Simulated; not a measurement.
# Sn2SeO (built on the sites of a database entry of SnSe): a soft mode frozen in

Aim: this structure of Sn2SeO (built on the sites of a database entry of SnSe) is to be tested for unstable modes, and one is followed downhill.

Method: DFT LDA, scalar-relativistic, plane waves, PAW.

The structure was built from a prototype and need not be the compound's stable phase.

**1. Starting point**

The structure is orthorhombic, space group Amm2 (No. 38). Conventional cell: a = 3.897 Å, b = 3.970 Å, c = 10.707 Å, α = 90.00°, β = 90.00°, γ = 90.00°. Nearest to Sn lie 3 Se at 2.74 to 3.28 Å and 4 O at 2.83 Å. Sn has 1 O at 2.04 Å and 4 Se at 2.79 Å nearest. Se has 7 Sn at 2.74 to 3.28 Å nearest. Nearest to O lie 1 Sn at 2.04 Å. Farther neighbours and most contacts between anions are not listed.

**2. Linear response at the zone centre**

The cell comes from relaxations at this level that are not shown. The zone centre is the only wavevector solved here; it holds the modes that light can see, as far as symmetry allows. No field response is asked, since the mesh shows no gap.

input.yaml reads:

```yaml
crystal:
  lattice:
    - [1.9848302533, -5.3535176757, 0.0]
    - [1.9848302533, 5.3535176757, 0.0]
    - [0.0, 0.0, 3.8965696267]
  atoms:
    - { symbol: Sn, position: [0.8859245316, 0.1140754684, 0.25] }
    - { symbol: Sn, position: [0.1467730621, 0.8532269379, 0.75] }
    - { symbol: Se, position: [0.6299681495, 0.3700318505, 0.25] }
    - { symbol: O, position: [0.3373342566, 0.6626657434, 0.75] }
kpoints:
  mp_grid: { grid: [12, 12, 12] }
hamiltonian:
  xc: lda
scf:
  occupations: { method: methfessel_paxton, width: 0.2 }
output:
  eigenvalues: true
phonons:
  method: dfpt
```

On the command line:

```sh
> dft run input.yaml --threads 8 --pin off --max-ram 14336MiB --backend cpu --events-out ev --progress --plain --runs-dir out
```

Numbers of over 12 decimals in the logs are rounded to 6 here.

Log:

```text
zone centre: on kpoints.mp_grid the ground state, and the responses unless they are solved on pairs of k-points, stand on 301 of the mesh's 1728 k-points, reduced under 4 symmetry operations, with k and −k counted as one. Each operation leaves every solved displacement unchanged or reverses it
Engine: dft, aarch64-unknown-linux-gnu
Pseudopotentials: kind: paw
Pseudopotential: Sn, paw, valence charge 14, recommended cutoff 420 eV (normal), Sn.paw
Pseudopotential: Se, paw, valence charge 16, recommended cutoff 420 eV (normal), Se.paw
Pseudopotential: O, paw, valence charge 6, recommended cutoff 420 eV (normal), O.paw
Functional definition: SPW92
  exchange = slater_x
  correlation = pw_c
Crystal: 4 atoms, lattice volume = 82.809 Å³
Basis set: ecut = 420 eV, 1635 PW (Γ), exchange–correlation on 80×80×60 points (8 copies of the dense FFT grid, shifted against one another)
Bands: 30, of which v1, the nominal top of the filled ones, is band 25 counted from 1 (24 counted from 0)
Symmetry: 4 space group operations
k-points: 301 of 1728 (time reversal used)
Non-local potential: Sn, projectors of the file, l = 0: 2, l = 1: 2, l = 2: 2, l = 3: 2
Non-local potential: Se, projectors of the file, l = 0: 2, l = 1: 2, l = 2: 3, l = 3: 1
Non-local potential: O, projectors of the file, l = 0: 2, l = 1: 2, l = 2: 1
PAW form: soft (Blöchl's): semilocal exchange-correlation on the pseudo side does not see the compensation charge
PAW frozen core: Sn, regenerated for the run's functional, and the local potential with it (the file was generated under x = pbe(κ = 0.804, μ = 0.219515), c = pbe(β = 0.066725))
PAW frozen core: Se, regenerated for the run's functional, and the local potential with it (the file was generated under x = pbe(κ = 0.804, μ = 0.219515), c = pbe(β = 0.066725))
PAW frozen core: O, regenerated for the run's functional, and the local potential with it (the file was generated under x = pbe(κ = 0.804, μ = 0.219515), c = pbe(β = 0.066725))
PAW one-centre angular grid: Sn, 590 points (default); XC on 64 Gauss nodes
PAW one-centre angular grid: Se, 590 points (default); XC on 64 Gauss nodes
PAW one-centre angular grid: O, 110 points (default); XC on 64 Gauss nodes
Initial density: superposition of atomic densities (neutral atoms: chi_scale 0, normalization atom), corrected by the library's trained network
Initial wavefunctions: pseudopotential atomic-orbital guess
Functional: x = slater, c = lda
SCF iter   1: F=—  HF=-17697.152764 eV  |F-HF|=—  |Δ(HF+E_count)|=         —  Δρ=1.52e-2  dr2=2.01e-1  ethr=1.77e-3  ⟨swp⟩=6.3  Hψ=39427  notcnv=0
preconditioner: auto → Kerker (q_TF=auto, 2.508 Å⁻¹)  [metal: Δε(μ)=0.031 eV  Ē_g=16.939 eV  σ=0.200 eV  W_gap=0.13  n_scr=26 (ndim 8)  ℏωp=25.8 eV  f_vac=0.005  D(μ)=0.31/eV (n_scr^D=0)]
SCF iter   2: F=—  HF=-17697.121106 eV  |F-HF|=—  |Δ(HF+E_count)|=   3.17e-2  S|Δr|=    0.00e0  Δρ=6.52e-3  dr2=4.36e-2  ethr=4.02e-4  ⟨swp⟩=1.0  Hψ=11438  notcnv=0
SCF iter   3: F=—  HF=-17697.113181 eV  |F-HF|=—  |Δ(HF+E_count)|=   7.92e-3  S|Δr|=    0.00e0  Δρ=1.14e-3  dr2=1.53e-3  ethr=8.72e-5  ⟨swp⟩=2.0  Hψ=9996  notcnv=0
SCF iter   4: F=—  HF=-17697.112789 eV  |F-HF|=—  |Δ(HF+E_count)|=   3.92e-4  S|Δr|=    0.00e0  Δρ=2.80e-4  dr2=1.00e-4  ethr=3.05e-6  ⟨swp⟩=3.0  Hψ=16571  notcnv=0
SCF iter   5: F=—  HF=-17697.112733 eV  |F-HF|=—  |Δ(HF+E_count)|=   5.65e-5  S|Δr|=    0.00e0  Δρ=1.27e-4  dr2=2.45e-5  ethr=2.00e-7  ⟨swp⟩=2.0  Hψ=16379  notcnv=0
SCF iter   6: F=—  HF=-17697.112726 eV  |F-HF|=—  |Δ(HF+E_count)|=   6.94e-6  S|Δr|=    0.00e0  Δρ=5.11e-5  dr2=4.10e-6  ethr=4.90e-8  ⟨swp⟩=2.1  Hψ=16113  notcnv=0
SCF iter   7: F=—  HF=-17697.112725 eV  |F-HF|=—  |Δ(HF+E_count)|=   5.72e-7  S|Δr|=    0.00e0  Δρ=1.75e-5  dr2=4.57e-7  ethr=8.20e-9  ⟨swp⟩=2.0  Hψ=16412  notcnv=0
SCF iter   8: F=—  HF=-17697.112725 eV  |F-HF|=—  |Δ(HF+E_count)|=   1.06e-7  S|Δr|=    0.00e0  Δρ=5.65e-6  dr2=5.00e-8  ethr=9.13e-10  ⟨swp⟩=2.0  Hψ=16411  notcnv=0
SCF iter   9: F=—  HF=-17697.112725 eV  |F-HF|=—  |Δ(HF+E_count)|=   1.21e-8  S|Δr|=    0.00e0  Δρ=1.77e-6  dr2=6.62e-9  ethr=1.00e-10  ⟨swp⟩=2.0  Hψ=16396  notcnv=0
SCF iter  10: F=—  HF=-17697.112725 eV  |F-HF|=—  |Δ(HF+E_count)|=   1.47e-9  S|Δr|=    0.00e0  Δρ=6.13e-7  dr2=5.58e-10  ethr=1.32e-11  ⟨swp⟩=2.0  Hψ=15923  notcnv=0
SCF iter  11: F=—  HF=-17697.112725 eV  |F-HF|=—  |Δ(HF+E_count)|=  1.82e-10  S|Δr|=    0.00e0  Δρ=2.30e-7  dr2=9.84e-11  ethr=1.12e-12  ⟨swp⟩=2.0  Hψ=14902  notcnv=0
SCF iter  12: F=—  HF=-17697.112725 eV  |F-HF|=—  |Δ(HF+E_count)|=  2.55e-11  S|Δr|=    0.00e0  Δρ=9.15e-8  dr2=1.21e-11  ethr=1.00e-12  ⟨swp⟩=1.0  Hψ=8880  notcnv=0
SCF iter  13: F=-17697.112725 eV  HF=-17697.112725 eV  |F-HF|=0.00e0  |Δ(HF+E_count)|=  7.28e-12  S|Δr|=    0.00e0  Δρ=3.08e-8  dr2=1.24e-12  ethr=1.00e-12  ⟨swp⟩=8.4  Hψ=40997  notcnv=0
SCF 1 converged in 13 iterations: F = -17697.112725 eV  dr2 = 1.24e-12
  greatest PAW one-centre occupation: 1.000 electrons in one spin orbital (limit 2), on the Se atom at site 2 (counted from 0), in its partial waves of l = 2
DFPT response loops at Γ: preconditioner auto → Kerker (q_TF=auto, 2.508 Å⁻¹) (partly filled bands, converged f_vac=0.002); β = 1.00, the filter's whole step (`scf.mixing.beta` (0.50) is not read by the response loops under this deck's `scf.mixing.preconditioner`; to damp them name `kerker` or `kerker_dos`, under which they read `scf.mixing.beta`, and type it under 1.00, their step now; both keys bind the ground state too); Broyden in place of MSR1
SCF converged after 13 iterations
Stability not checked: this state was not tested for a lower state beside it, because cold or Methfessel-Paxton smearing, or corrected tetrahedra, fill the levels in a way that the test cannot read (fill_not_monotonic; see scf.lower_state_search)
Free energy (F): -17697.112725 eV
Harris-Foulkes:  -17697.112725 eV  (|F-HF|=0.00e0)
Internal energy: -17697.115269 eV  (E = F + TS)
E sigma→0 (E₀):  -17697.113361 eV
Entropy (-TS):   0.002544 eV (0.636 meV/atom)
Fermi energy:    10.220135 eV
--- Per-component energies (eV) ---
  E_band       = -536.079688
  E_kinetic    = 666.739439
  E_local      = -4414.705914  (includes V_loc(G=0)·N_el)
  E_nonlocal   = -595.720285
  E_hartree    = 2361.740507
  E_xc         = -936.084711
  E_vxc        = -390.980243  (∫ρ·V_xc dr)
  E_paw        = -9958.405928  (= ΣΔE_a)
  E_vpaw       = -524.895445  (= ΣTr[D̂ρ^β])
  E_aug_tail   = 0.001719  (compensation charges beyond the density's cutoff)
  E_ewald      = -4823.844175
  E_core_change = 3.164080  (= ΣΔE_core)
  E_smearing   = 0.002544  (= −TS)
  E_closure    = 0.000000  (closes the sum)
  Σ components = -17697.112725   (vs F -17697.112725, Δ=0.00e0)
--- Band table (eV; the first three rows and the last of 301) ---
  k-point 0: bands = [... 21 lower, 6.0492, 7.1378, 7.7439, 8.5230, 13.2970, 13.4132, 14.1353, 14.2510, ... 1 higher]
  k-point 1: bands = [... 21 lower, 6.1183, 7.1701, 7.7522, 8.6114, 13.3491, 13.3661, 13.8828, 14.3000, ... 1 higher]
  k-point 2: bands = [... 21 lower, 6.3994, 7.2621, 7.7763, 8.8352, 12.9119, 13.1692, 13.9565, 14.1130, ... 1 higher]
  k-point 300: bands = [... 21 lower, 7.5266, 7.5329, 8.4814, 8.9778, 11.5119, 11.8538, 12.1433, 12.5128, ... 1 higher]
--- Phonons (Γ-DFPT): 12 representative perturbations + reference, on 301 of 1728 k-points (Σ response iterations 38) ---
  k mesh reduced under 4 symmetry operations, with k and −k counted as one. Each operation leaves every solved displacement unchanged or reverses it
  ASR residual: 1.354e-5 → 0.000e0 eV/Å²; symmetrization residual: 3.585e-6 eV/Å²
  ASR residual per site (eV/Å²): 9.76e-6 1.10e-5 5.61e-6 1.35e-5
  Γ frequencies (cm⁻¹): -177.91 -169.21 0.00 0.00 0.00 98.92 99.19 100.14 134.44 149.66 153.20 474.78
  non-analytic LO–TO correction: not included (Born effective charges unavailable; polar crystals: no LO–TO splitting at Γ)
```

Run time: 4.6 min. Hardware: 8 threads of Arm Neoverse N1, shared host; peak memory 2.8 GiB; 33 min of CPU time.

In the SCF lines HF is the Harris–Foulkes energy and dr2 the Hartree energy of the density residual, in eV; the loop may stop once dr2 is under the threshold and the program's other checks hold. Hψ counts applications of the Hamiltonian.

This step gave:

```yaml
volume_per_atom: 20.70 Å³
gap_on_the_k_mesh: 0 eV
sum_rule_residual_before_enforcement: 1.35e-5 eV/Å²
point_group: mm2
highest_optical_mode_at_the_zone_centre_no_lo_to_term: 474.8 cm⁻¹
lowest_optical_zone_centre_mode: -177.9 cm⁻¹
```

Patterns of degenerate modes are one choice out of their space. Modes at Γ, with each element's share of the kinetic energy (negative means imaginary):

```tsv
mode	frequency (cm⁻¹)	symmetry	Sn %	Se %	O %
1	-177.9	B1	30	4	66
2	-169.2	B2	31	3	66
3	0.0	acoustic	71	24	5
4	0.0	acoustic	71	24	5
5	0.0	acoustic	71	24	5
6	98.9	B1	55	16	28
7	99.2	A1	50	46	4
8	100.1	B2	73	2	25
9	134.4	A1	68	30	2
10	149.7	B1	43	56	0
11	153.2	B2	24	71	4
12	474.8	A1	10	0	89
```

Displacements in mode 1 (-177.9 cm⁻¹), the largest set to 1:
```
Sn1  0.00  0.00 -0.24
Sn2  0.00  0.00  0.04
Se3  0.00  0.00  0.11
O4   0.00  0.00  1.00
```

Displacements in mode 2 (-169.2 cm⁻¹), the largest set to 1:
```
Sn1 -0.25  0.00  0.00
Sn2  0.05  0.00  0.00
Se3  0.10  0.00  0.00
O4   1.00  0.00  0.00
```

Before it was imposed, the acoustic sum rule was missed by 1.4e-5 eV/Å². Small misses are needed for a sound result but don't prove that mesh and cutoff are converged. The lowest optical mode is imaginary, 177.9i cm⁻¹, so the energy falls along it.

**3. The mode frozen in, largest atomic shift 0 Å**

The mode followed lies at Γ with frequency 169.2i cm⁻¹, one of the unstable modes though not the softest. At small amplitude the distorted cell has space group no. 6 by a symmetry search on the positions. The undistorted cell that holds it gives the zero of energy on the same k mesh.

input.yaml: that of step 2 with these lines changed.

```diff
@@ -17,4 +17,4 @@
 output:
+  forces: true
+  stress: true
   eigenvalues: true
-phonons:
-  method: dfpt
```

Log:

```text
[...]
Crystal: 4 atoms, lattice volume = 82.809 Å³
Basis set: ecut = 420 eV, 1635 PW (Γ)
Bands: 30, of which v1, the nominal top of the filled ones, is band 25 counted from 1 (24 counted from 0)
Symmetry: 4 space group operations
[...]
k-points: 301 of 1728 (time reversal used)
[...]
k-point 0: bands = [... 21 lower, 6.0492, 7.1378, 7.7439, 8.5229, 13.2970, 13.4132, 14.1353, 14.2510, ... 1 higher]
  k-point 1: bands = [... 21 lower, 6.1183, 7.1701, 7.7523, 8.6113, 13.3491, 13.3661, 13.8828, 14.3001, ... 1 higher]
  k-point 2: bands = [... 21 lower, 6.3994, 7.2622, 7.7763, 8.8352, 12.9119, 13.1692, 13.9565, 14.1130, ... 1 higher]
  k-point 300: bands = [... 21 lower, 7.5266, 7.5329, 8.4814, 8.9778, 11.5120, 11.8538, 12.1433, 12.5128, ... 1 higher]
[key lines of the parts left out:]
SCF converged after 8 iterations
Free energy (F): -17697.112725 eV
Fermi energy:    10.220136 eV
P = ⅓ Tr σ = -0.0032 GPa (-0.032 kbar)
```

It took 17 s on 8 threads; peak memory 0.83 GiB.

Numbers from this step:

```
pressure                         : -0.003186 GPa
energy from the undistorted cell : 0 meV/atom
```

The run ends at a pressure of 0.00 GPa, with forces up to 5.6e-4 eV/Å.

**4. The mode frozen in, largest atomic shift 0.6 Å**

The atoms are moved along the unstable eigenvector, the largest shift by 0.6 Å, with the cell fixed.

input.yaml, the sections that differ from step 3:

```yaml
crystal:
  lattice:
    - [1.9848302533, -5.3535176757, 0.0]
    - [1.9848302533, 5.3535176757, 0.0]
    - [0.0, 0.0, 3.8965696267]
  atoms:
    - { symbol: Sn, position: [0.8487330622, 0.076883999, 0.25] }
    - { symbol: Sn, position: [0.1539287467, 0.8603826224, 0.75] }
    - { symbol: Se, position: [0.6444969808, 0.3845606818, 0.25] }
    - { symbol: O, position: [0.4884806831, 0.8138121699, 0.75] }
# kpoints, hamiltonian, scf, output: as in step 3
```

Log:

```text
[...]
Crystal: 4 atoms, lattice volume = 82.809 Å³
Basis set: ecut = 420 eV, 1635 PW (Γ)
Bands: 30, of which v1, the nominal top of the filled ones, is band 25 counted from 1 (24 counted from 0)
Symmetry: 2 space group operations
[...]
k-points: 518 of 1728 (time reversal used)
[...]
k-point 0: bands = [... 21 lower, 6.2365, 7.3586, 7.3752, 8.4713, 12.3855, 13.4353, 14.2641, 14.9819, ... 1 higher]
  k-point 1: bands = [... 21 lower, 6.2997, 7.3290, 7.5455, 8.5047, 12.4857, 13.5176, 14.1625, 14.7288, ... 1 higher]
  k-point 2: bands = [... 21 lower, 6.4817, 7.4501, 7.6758, 8.6706, 12.7274, 13.4911, 13.6916, 14.3954, ... 1 higher]
  k-point 517: bands = [... 21 lower, 7.2732, 7.8026, 9.0186, 9.0998, 11.4693, 11.5670, 12.1944, 12.4651, ... 1 higher]
[key lines of the parts left out:]
SCF converged after 9 iterations
Free energy (F): -17697.373740 eV
Fermi energy:    10.239626 eV
P = ⅓ Tr σ = 1.2573 GPa (12.573 kbar)
```

Run time: 31 s. Hardware: 8 threads; peak memory 1.2 GiB.

This step gave:

```yaml
pressure: 1.257 GPa
energy_from_the_undistorted_cell: -65.29 meV/atom
```

The energy, extrapolated to zero smearing, is -65.29 meV/atom against the undistorted cell.

The run ends at a pressure of 1.26 GPa, with forces up to 0.76 eV/Å.

**5. Energy along the mode, all amplitudes (two of the runs are shown above)**

An imaginary frequency means negative curvature, so the energy should fall and then rise again as anharmonic terms take over.

Numbers from this step:

```yaml
depth_at_the_lowest_point_sampled: 65.29 meV/atom
largest_atomic_shift_at_that_point: 0.6 Å
```

The energy from the parent by largest atomic shift:

```tsv
largest atomic shift (Å)	energy from the parent (meV/atom)
0.000	0
0.040	-0.508
0.080	-2.02
0.140	-6.07
0.220	-14.4
0.320	-28.2
0.450	-47.8
0.600	-65.3
```

Displacement at unit largest shift by atom:

```tsv
atom	x (Å)	y (Å)	z (Å)	size
Sn1	-0.25	0.00	0.00	0.25
Sn2	0.05	0.00	0.00	0.05
Se3	0.10	0.00	0.00	0.10
O4	1.00	0.00	0.00	1.00
```

The lowest of the steps tried is the last one, at 0.6 Å, 65.3 meV/atom below the parent; the bottom of the well need not coincide with a step.

[end of part 1 of 3]

[Logs are printed without paths, hosts, clocks, repeated set-up lines and the standing remarks that a program may print on its own settings, such as how far it seeks lower states.]

[Hosts, paths, dates, database ids (printed as entryN), source tags and the programs' standing remarks are cut or masked in the printed files.]
